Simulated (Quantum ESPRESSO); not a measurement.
# SiC, zinc blende or diamond type, strained in the (001) plane, stepped through biaxial strain in the plane, part 2 of 5

Wanted: a table for SiC, zinc blende or diamond type, strained in the (001) plane against biaxial strain in the plane, and what can be fitted to it.

Quantum ESPRESSO 7.5; plane-wave DFT, PBE, GBRV ultrasoft pseudopotentials.

So far. Step 2 (Variable-cell relaxation of the reference):  The last row is no step: it is a fresh SCF in the final cell with a new plane-wave basis, +0 meV from the row before.

### Step 3. Relaxing cell and ions, -4 %

What the set-up leaves free in this member is relaxed.

File m0.relax.in:

```
&control
  prefix = 'm0.relax'
  outdir = './out'
  pseudo_dir = './pseudo'
  nstep = 40
  forc_conv_thr = 0.001
  calculation = 'vc-relax'
/
&system
  ibrav = 0
  nat = 4
  ntyp = 2
  ecutwfc = 50
  ecutrho = 250
  occupations = 'fixed'
/
&electrons
  conv_thr = 1e-10
  mixing_beta = 0.6
  electron_maxstep = 120
/
&ions
/
&cell
  cell_dofree = 'z'
  press_conv_thr = 0.3
/
ATOMIC_SPECIES
  Si  28.0850  si_pbe_v1.uspp.F.UPF
  C   12.0110  c_pbe_v1.2.uspp.F.UPF
CELL_PARAMETERS angstrom
  2.97236236512000 0.00000000000000 0.00000000000000
  0.00000000000000 2.97236236512000 0.00000000000000
  0.00000000000000 0.00000000000000 4.37841118700000
ATOMIC_POSITIONS crystal
  Si  0.000000000000 0.000000000000 0.000000000000
  C   0.500000000000 0.000000000000 0.249999454300
  Si  0.500000000000 0.500000000000 0.500000000000
  C   0.000000000000 0.500000000000 0.750000545700
K_POINTS automatic
  8 8 6 0 0 0
```

Command:

```sh
$ OMP_NUM_THREADS=1 mpirun -n 4 pw.x -nk 4 -in m0.relax.in > m0.relax.out
```

The program printed:

```text
[banner, memory and clock lines left out]
Program PWSCF v.7.5 starts
[citation notice left out]

[...]
Message from routine setup:
[...]
bravais-lattice index     =            0
     lattice parameter (alat)  =       5.6170  a.u.
     unit-cell volume          =     261.0458 (a.u.)^3
     number of atoms/cell      =            4
     number of atomic types    =            2
     number of electrons       =        16.00
     number of Kohn-Sham states=            8
     kinetic-energy cutoff     =      50.0000  Ry
     charge density cutoff     =     250.0000  Ry
     scf convergence threshold =      1.0E-10
     mixing beta               =       0.6000
     number of iterations used =            8  plain     mixing
     energy convergence thresh.=      1.0E-04
     force convergence thresh. =      1.0E-03
     press convergence thresh. =      3.0E-01
     Exchange-correlation= SLA  PW   PBE  PBE
                           (   1   4   3   4   0   0   0)
     nstep                     =           40

[...]
PseudoPot. # 1 for Si read from file:
     ./pseudo/si_pbe_v1.uspp.F.UPF
     Pseudo is Ultrasoft + core correction, Zval =  4.0
     Generated by new atomic code, or converted to UPF format
     Using radial grid of  899 points,  6 beta functions with:
                l(1) =   0
                l(2) =   0
                l(3) =   1
                l(4) =   1
                l(5) =   2
                l(6) =   2
     Q(r) pseudized with  8 coefficients,  rinner =    0.900   0.900   0.900
                                                       0.900   0.900

     PseudoPot. # 2 for C  read from file:
     ./pseudo/c_pbe_v1.2.uspp.F.UPF
     Pseudo is Ultrasoft + core correction, Zval =  4.0
     Generated by new atomic code, or converted to UPF format
     Using radial grid of  721 points,  4 beta functions with:
                l(1) =   0
                l(2) =   0
                l(3) =   1
                l(4) =   1
     Q(r) pseudized with  8 coefficients,  rinner =    1.100   1.100   1.100

     atomic species   valence    mass     pseudopotential
     Si                4.00    28.08500     Si( 1.00)
     C                 4.00    12.01100     C ( 1.00)

      8 Sym. Ops. (no inversion) found

[...]
number of k points=    60
[...]
Dense  grid:    17349 G-vectors     FFT dimensions: (  30,  30,  45)

     Smooth grid:    12525 G-vectors     FFT dimensions: (  25,  25,  40)

     Initial potential from superposition of free atoms

     starting charge      15.9986, renormalised to      16.0000
     Starting wfcs are   16 randomized atomic wfcs

     per-process dynamical memory:    23.8 Mb

     Self-consistent Calculation

     iteration #  1     ecut=    50.00 Ry     beta= 0.60
     Davidson diagonalization with overlap
     ethr =  1.00E-02,  avg # of iterations =  2.0

     total energy              =     -41.95035641 Ry
     estimated scf accuracy    <       0.91915457 Ry

     iteration #  2     ecut=    50.00 Ry     beta= 0.60
[...]
total energy              =     -42.21108873 Ry
     estimated scf accuracy    <       0.08282737 Ry

     iteration #  3     ecut=    50.00 Ry     beta= 0.60
[...]
total energy              =     -42.21506040 Ry
     estimated scf accuracy    <       0.00771790 Ry

     iteration #  4     ecut=    50.00 Ry     beta= 0.60
[...]
total energy              =     -42.21756104 Ry
     estimated scf accuracy    <       0.00477541 Ry

     iteration #  5     ecut=    50.00 Ry     beta= 0.60
[...]
total energy              =     -42.21766776 Ry
     estimated scf accuracy    <       0.00044736 Ry

     iteration #  6     ecut=    50.00 Ry     beta= 0.60
[...]
total energy              =     -42.21791577 Ry
     estimated scf accuracy    <       0.00035622 Ry

[...]
iteration # 13     ecut=    50.00 Ry     beta= 0.60
[...]
total energy              =     -42.21793725 Ry
     estimated scf accuracy    <          1.8E-10 Ry

     iteration # 14     ecut=    50.00 Ry     beta= 0.60
[...]
total energy              =     -42.21793725 Ry
     estimated scf accuracy    <          1.6E-09 Ry

     iteration # 15     ecut=    50.00 Ry     beta= 0.60
[...]
total energy              =     -42.21793725 Ry
     estimated scf accuracy    <          1.3E-09 Ry

     iteration # 16     ecut=    50.00 Ry     beta= 0.60
[...]
End of self-consistent calculation

          k = 0.0000 0.0000 0.0000 (  1547 PWs)   bands (ev):

    -5.6089  -0.4883   1.9553   7.3239   7.3239  10.1305  10.4322  10.4322

          k = 0.0000 0.0000 0.1131 (  1539 PWs)   bands (ev):

    -5.4277  -1.4303   3.0607   7.4684   7.4684   9.6107  10.1036  10.1036

[...]
highest occupied level (ev):    10.4322

!    total energy              =     -42.21793725 Ry
     estimated scf accuracy    <          2.0E-11 Ry

     The total energy is the sum of the following terms:
     one-electron contribution =      12.49082236 Ry
     hartree contribution      =       4.56530082 Ry
     xc contribution           =     -16.44829435 Ry
     ewald contribution        =     -42.82576607 Ry

     convergence has been achieved in  16 iterations

     Forces acting on atoms (cartesian axes, Ry/au):

     atom    1 type  1   force =     0.00000000    0.00000000    0.00000000
     atom    2 type  2   force =     0.00000000    0.00000000    0.00000013
     atom    3 type  1   force =     0.00000000    0.00000000    0.00000000
     atom    4 type  2   force =     0.00000000    0.00000000   -0.00000013

     Total force =     0.000000     Total SCF correction =     0.000000

     Computing stress (Cartesian axis) and pressure

          total   stress  (Ry/bohr**3)                   (kbar)     P=      201.86
   0.00163437   0.00000000   0.00000000          240.42        0.00        0.00
   0.00000000   0.00163437   0.00000000            0.00      240.42        0.00
   0.00000000   0.00000000   0.00084783            0.00        0.00      124.72

     BFGS Geometry Optimization
     Energy error            =      4.6E-03 Ry
     Gradient error          =      1.3E-07 Ry/Bohr
     Cell gradient error     =      1.2E+02 kbar

     number of scf cycles    =   1
     number of bfgs steps    =   0

     enthalpy           new  =     -42.2179372533 Ry

     new trust radius        =       0.0684917625 bohr
     new conv_thr            =            1.0E-10 Ry

     new unit-cell volume =    266.57884 a.u.^3 (    39.50291 Ang^3 )
     density =      3.37094 g/cm^3

CELL_PARAMETERS (angstrom)
   2.972362365   0.000000000   0.000000000
   0.000000000   2.972362365   0.000000000
   0.000000000   0.000000000   4.471215159

ATOMIC_POSITIONS (crystal)
Si               0.0000000000        0.0000000000        0.0000000000
C                0.5000000000        0.0000000000        0.2499994698
Si               0.5000000000        0.5000000000        0.5000000000
C                0.0000000000        0.5000000000        0.7500005302

[...]
NEW-OLD atomic charge density approx. for the potential
     New effective cutoffs (rho, wfc):  248.72   50.00

     per-process dynamical memory:    42.3 Mb

[...]
!    total energy              =     -42.22065080 Ry
[...]
Total force =     0.000000     Total SCF correction =     0.000000
[...]
number of bfgs steps    =   1
[...]
new trust radius        =       0.0130210244 bohr
[...]
!    total energy              =     -42.22072458 Ry
[...]
Total force =     0.000000     Total SCF correction =     0.000000
[...]
number of bfgs steps    =   2
[...]
new trust radius        =       0.0002339314 bohr
[...]
!    total energy              =     -42.22072461 Ry
[...]
Total force =     0.000000     Total SCF correction =     0.000000
[...]
Self-consistent Calculation

     iteration #  1     ecut=    50.00 Ry     beta= 0.60
     Davidson diagonalization with overlap
     ethr =  1.00E-06,  avg # of iterations =  9.6

     total energy              =     -41.95183166 Ry
     estimated scf accuracy    <       0.90872158 Ry

[...]
iteration # 21     ecut=    50.00 Ry     beta= 0.60
[...]
End of self-consistent calculation

          k = 0.0000 0.0000 0.0000 (  1571 PWs)   bands (ev):

    -5.7281  -0.8530   1.5131   7.2413   7.2413   9.6803  10.1850  10.1850

          k = 0.0000 0.0000 0.1103 (  1595 PWs)   bands (ev):

    -5.5559  -1.7510   2.5843   7.3783   7.3783   9.1527   9.8742   9.8742

[...]
highest occupied level (ev):    10.1929

!    total energy              =     -42.22074147 Ry
     estimated scf accuracy    <          4.3E-14 Ry

     The total energy is the sum of the following terms:
     one-electron contribution =      12.04292061 Ry
     hartree contribution      =       4.58959275 Ry
     xc contribution           =     -16.36605060 Ry
     ewald contribution        =     -42.48720422 Ry

     convergence has been achieved in  21 iterations

     Forces acting on atoms (cartesian axes, Ry/au):

     atom    1 type  1   force =     0.00000000    0.00000000    0.00000000
     atom    2 type  2   force =     0.00000000    0.00000000    0.00000010
     atom    3 type  1   force =     0.00000000    0.00000000    0.00000000
     atom    4 type  2   force =     0.00000000    0.00000000   -0.00000010

     Total force =     0.000000     Total SCF correction =     0.000000

     Computing stress (Cartesian axis) and pressure

          total   stress  (Ry/bohr**3)                   (kbar)     P=      130.95
   0.00133468  -0.00000000   0.00000000          196.34       -0.00        0.00
  -0.00000000   0.00133468   0.00000000           -0.00      196.34        0.00
   0.00000000   0.00000000   0.00000115            0.00        0.00        0.17

[...]
```

Wall time 37 s (4 MPI ranks of Intel Xeon at 2.70GHz, shared host); peak memory 0.32 GiB.

The steps of the relaxation:

| step | energy less that of the first step (eV) | largest force (eV/Å) | volume (Å³) |
| --- | --- | --- | --- |
| 1 | 0.0000 | 0.0000 | 38.68 |
| 2 | -0.0369 | 0.0000 | 39.50 |
| 3 | -0.0379 | 0.0000 | 39.66 |
| 4 | -0.0379 | 0.0000 | 39.66 |
| 5 | -0.0382 | 0.0000 | 39.66 |

| conventional cell, symmetrised | before | after | change |
| --- | --- | --- | --- |
| a (Å) | 2.972 | 2.972 | -0.0 % |
| b (Å) | 2.972 | 2.972 | -0.0 % |
| c (Å) | 4.378 | 4.489 | +2.5 % |
| volume (Å³/atom) | 9.67 | 9.92 | +2.5 % |

Final coordinates:

```xyz
4
Lattice="2.9724 0.0000 0.0000 0.0000 2.9724 0.0000 0.0000 0.0000 4.4894" Properties=species:S:1:pos:R:3 pbc="T T T"
Si    0.0000    0.0000    0.0000
C     1.4862    0.0000    1.1223
Si    1.4862    1.4862    2.2447
C     0.0000    1.4862    3.3670
```

 The last row is no step: it is a fresh SCF in the final cell with a new plane-wave basis, -0 meV from the row before.

This step gave:

```
free energy                    : -574.4425 eV
valence top, on the run's zero : 10.19 eV
```

### Step 4. SCF with pw.x, -4 %

The self-consistent run of this member.

File m0.scf.in:

```
&control
  prefix = 'm0.scf'
  outdir = './out'
  pseudo_dir = './pseudo'
  calculation = 'scf'
  tprnfor = .true.
/
&system
  ibrav = 0
  nat = 4
  ntyp = 2
  ecutwfc = 40
  ecutrho = 200
  occupations = 'fixed'
  nbnd = 12
/
&electrons
  conv_thr = 1e-09
  mixing_beta = 0.6
  electron_maxstep = 120
/
ATOMIC_SPECIES
  Si  28.0850  si_pbe_v1.uspp.F.UPF
  C   12.0110  c_pbe_v1.2.uspp.F.UPF
CELL_PARAMETERS angstrom
  2.97236236500000 0.00000000000000 0.00000000000000
  0.00000000000000 2.97236236500000 0.00000000000000
  0.00000000000000 0.00000000000000 4.48936514500000
ATOMIC_POSITIONS crystal
  Si  0.000000000000 0.000000000000 0.000000000000
  C   0.500000000000 0.000000000000 0.249999437600
  Si  0.500000000000 0.500000000000 0.500000000000
  C   0.000000000000 0.500000000000 0.750000562400
K_POINTS automatic
  8 8 6 0 0 0
```

Command:

```sh
$ OMP_NUM_THREADS=1 mpirun -n 4 pw.x -nk 4 -in m0.scf.in > m0.scf.out
```

The program printed:

```text
[banner, memory and clock lines left out]
Program PWSCF v.7.5 starts
[citation notice left out]

[...]
Message from routine setup:
[...]
bravais-lattice index     =            0
     lattice parameter (alat)  =       5.6170  a.u.
     unit-cell volume          =     267.6610 (a.u.)^3
     number of atoms/cell      =            4
     number of atomic types    =            2
     number of electrons       =        16.00
     number of Kohn-Sham states=           12
     kinetic-energy cutoff     =      40.0000  Ry
     charge density cutoff     =     200.0000  Ry
     scf convergence threshold =      1.0E-09
     mixing beta               =       0.6000
     number of iterations used =            8  plain     mixing
     Exchange-correlation= SLA  PW   PBE  PBE
                           (   1   4   3   4   0   0   0)

[...]
PseudoPot. # 1 for Si read from file:
     ./pseudo/si_pbe_v1.uspp.F.UPF
     Pseudo is Ultrasoft + core correction, Zval =  4.0
     Generated by new atomic code, or converted to UPF format
     Using radial grid of  899 points,  6 beta functions with:
                l(1) =   0
                l(2) =   0
                l(3) =   1
                l(4) =   1
                l(5) =   2
                l(6) =   2
     Q(r) pseudized with  8 coefficients,  rinner =    0.900   0.900   0.900
                                                       0.900   0.900

     PseudoPot. # 2 for C  read from file:
     ./pseudo/c_pbe_v1.2.uspp.F.UPF
     Pseudo is Ultrasoft + core correction, Zval =  4.0
     Generated by new atomic code, or converted to UPF format
     Using radial grid of  721 points,  4 beta functions with:
                l(1) =   0
                l(2) =   0
                l(3) =   1
                l(4) =   1
     Q(r) pseudized with  8 coefficients,  rinner =    1.100   1.100   1.100

     atomic species   valence    mass     pseudopotential
     Si                4.00    28.08500     Si( 1.00)
     C                 4.00    12.01100     C ( 1.00)

      8 Sym. Ops. (no inversion) found

[...]
number of k points=    60
[...]
Dense  grid:    12743 G-vectors     FFT dimensions: (  25,  25,  40)

     Smooth grid:     9147 G-vectors     FFT dimensions: (  24,  24,  36)

     Initial potential from superposition of free atoms

     starting charge      15.9986, renormalised to      16.0000
     Starting wfcs are   16 randomized atomic wfcs

     per-process dynamical memory:    18.3 Mb

     Self-consistent Calculation

     iteration #  1     ecut=    40.00 Ry     beta= 0.60
     Davidson diagonalization with overlap
     ethr =  1.00E-02,  avg # of iterations =  3.3

     total energy              =     -41.95134897 Ry
     estimated scf accuracy    <       0.90314375 Ry

     iteration #  2     ecut=    40.00 Ry     beta= 0.60
[...]
total energy              =     -42.20502310 Ry
     estimated scf accuracy    <       0.11491973 Ry

     iteration #  3     ecut=    40.00 Ry     beta= 0.60
[...]
total energy              =     -42.21864152 Ry
     estimated scf accuracy    <       0.00508879 Ry

     iteration #  4     ecut=    40.00 Ry     beta= 0.60
[...]
total energy              =     -42.21963552 Ry
     estimated scf accuracy    <       0.00199627 Ry

     iteration #  5     ecut=    40.00 Ry     beta= 0.60
[...]
total energy              =     -42.22008513 Ry
     estimated scf accuracy    <       0.00002288 Ry

     iteration #  6     ecut=    40.00 Ry     beta= 0.60
[...]
total energy              =     -42.22009747 Ry
     estimated scf accuracy    <       0.00000006 Ry

     iteration #  7     ecut=    40.00 Ry     beta= 0.60
[...]
total energy              =     -42.22009760 Ry
     estimated scf accuracy    <       0.00000014 Ry

     iteration #  8     ecut=    40.00 Ry     beta= 0.60
[...]
total energy              =     -42.22009760 Ry
     estimated scf accuracy    <       0.00000002 Ry

     iteration #  9     ecut=    40.00 Ry     beta= 0.60
[...]
total energy              =     -42.22009761 Ry
     estimated scf accuracy    <          1.8E-09 Ry

     iteration # 10     ecut=    40.00 Ry     beta= 0.60
[...]
End of self-consistent calculation

          k = 0.0000 0.0000 0.0000 (  1129 PWs)   bands (ev):

    -5.7283  -0.8535   1.5133   7.2417   7.2417   9.6810  10.1858  10.1858
    11.7764  15.2569  16.7097  17.5842

          k = 0.0000 0.0000 0.1103 (  1149 PWs)   bands (ev):

    -5.5561  -1.7513   2.5843   7.3786   7.3786   9.1532   9.8750   9.8750
    12.0561  15.4479  16.9619  17.4677

[...]
highest occupied, lowest unoccupied level (ev):    10.1936   11.1582

!    total energy              =     -42.22009761 Ry
     estimated scf accuracy    <          7.6E-13 Ry

     The total energy is the sum of the following terms:
     one-electron contribution =      12.04397113 Ry
     hartree contribution      =       4.58898055 Ry
     xc contribution           =     -16.36584505 Ry
     ewald contribution        =     -42.48720423 Ry

     convergence has been achieved in  10 iterations

     Forces acting on atoms (cartesian axes, Ry/au):

     atom    1 type  1   force =     0.00000000    0.00000000    0.00000000
     atom    2 type  2   force =     0.00000000    0.00000000    0.00000494
     atom    3 type  1   force =     0.00000000    0.00000000    0.00000000
     atom    4 type  2   force =     0.00000000    0.00000000   -0.00000494

     Total force =     0.000007     Total SCF correction =     0.000001

[...]
```

The job ended after 8.8 s (4 MPI ranks; peak memory 0.27 GiB; 33 s of CPU time).

This step gave:

```
free energy                          : -574.4337 eV
conduction bottom, on the run's zero : 11.16 eV
gap by band count                    : 0.9647 eV
```

(Part 2 of 5 ends here.)

[Logs are printed without paths, hosts, clocks, repeated set-up lines and the standing remarks that a program may print on its own settings, such as how far it seeks lower states.]

[Hosts, paths, dates, database ids (printed as entryN), source tags and the programs' standing remarks are cut or masked in the printed files.]

[Maps of the electrostatic potential energy from the unnamed code leave out the sawtooth potential of an applied field or a dipole correction, so their vacuum need not be flat; planar profiles and work functions include it.]
